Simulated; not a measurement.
# A thicker film of AlAs (110) from two thinner ones

In a field along its normal an insulating film takes a dipole p. Written as a length, p/(ε₀AE), it should grow by 1 − 1/ε for each ångström added.

Set-up. Plane waves with PAW datasets (the program's set soft_2), PBE; zincblende films relaxed at a bulk in-plane lattice constant near the measured one, then held in weak fields of both signs with a dipole correction (A is the cell's area, E the outer field).

```tsv
run	distance between the outer atoms (Å)	p/(ε₀AE) (Å)
5 units	8.632	9.956
8 units	14.776	15.452
12 units	22.933	?
```

Q: Estimate the withheld value from the rows shown.

Two rows fix a line: slope = (15.452 − 9.956) / (14.776 − 8.632) = 0.8945, intercept 2.2348. That slope means ε = 1/(1 − 0.8945) = 9.48. At 22.933 it gives 0.8945 × 22.933 + 2.2348 = 22.748 Å, beyond the rows fitted. Rounding of the rows alone allows about ±0.003 Å there; two rows can't show whether the line holds.

The run itself gives 22.754 Å: a miss of +0.006 Å, or 0.0 % of the value. The length is met to within 1 %, though ε is more sensitive than the length: the two thickest films give ε = 9.54.

Caveats: This is the electronic response alone. A unit is one step of the cut along the normal (a plane, a pair of planes or a cell), and the layers relax along it, away from their bulk spacing where the functional's lattice constant differs from the one held.

Wall times in the study that this comes from, which may hold more runs than are used here (AlAs), all on 4 threads of Arm Neoverse V1, shared host:

| run | level | atoms | k-mesh | cutoff | runs | wall time |
| --- | --- | --- | --- | --- | --- | --- |
| relaxation of atoms | PBE | 10 | 8×6×1 | 420 eV | 3 | 51 s to 1.9 min each |
| SCF | PBE | 10 | 8×6×1 | 420 eV | 3 | 26 to 30 s each |
| relaxation of atoms | PBE | 16 | 8×6×1 | 420 eV | 1 | 4.4 min |
| SCF | PBE | 16 | 8×6×1 | 420 eV | 3 | 62 to 68 s each |
| relaxation of atoms | PBE | 24 | 8×6×1 | 420 eV | 3 | 4.3 to 9.2 min each |
| SCF and DOS | PBE | 24 | 8×6×1 | 420 eV | 1 | 2.3 min |
| SCF | PBE | 24 | 8×6×1 | 420 eV | 2 | 2.5 min each |
| SCF and bands | PBE | 2 | 10×10×10 | 420 eV | 1 | 2 s |
| align-bands (post-processing) | PBE | 24 | – | – | 2 | 0.07 to 0.09 s each |
| SCF | HSE06 | 2 | 6×6×6 | 420 eV | 1 | 6.1 s |

[Logs are printed without paths, hosts, clocks, repeated set-up lines and the standing remarks that a program may print on its own settings, such as how far it seeks lower states.]
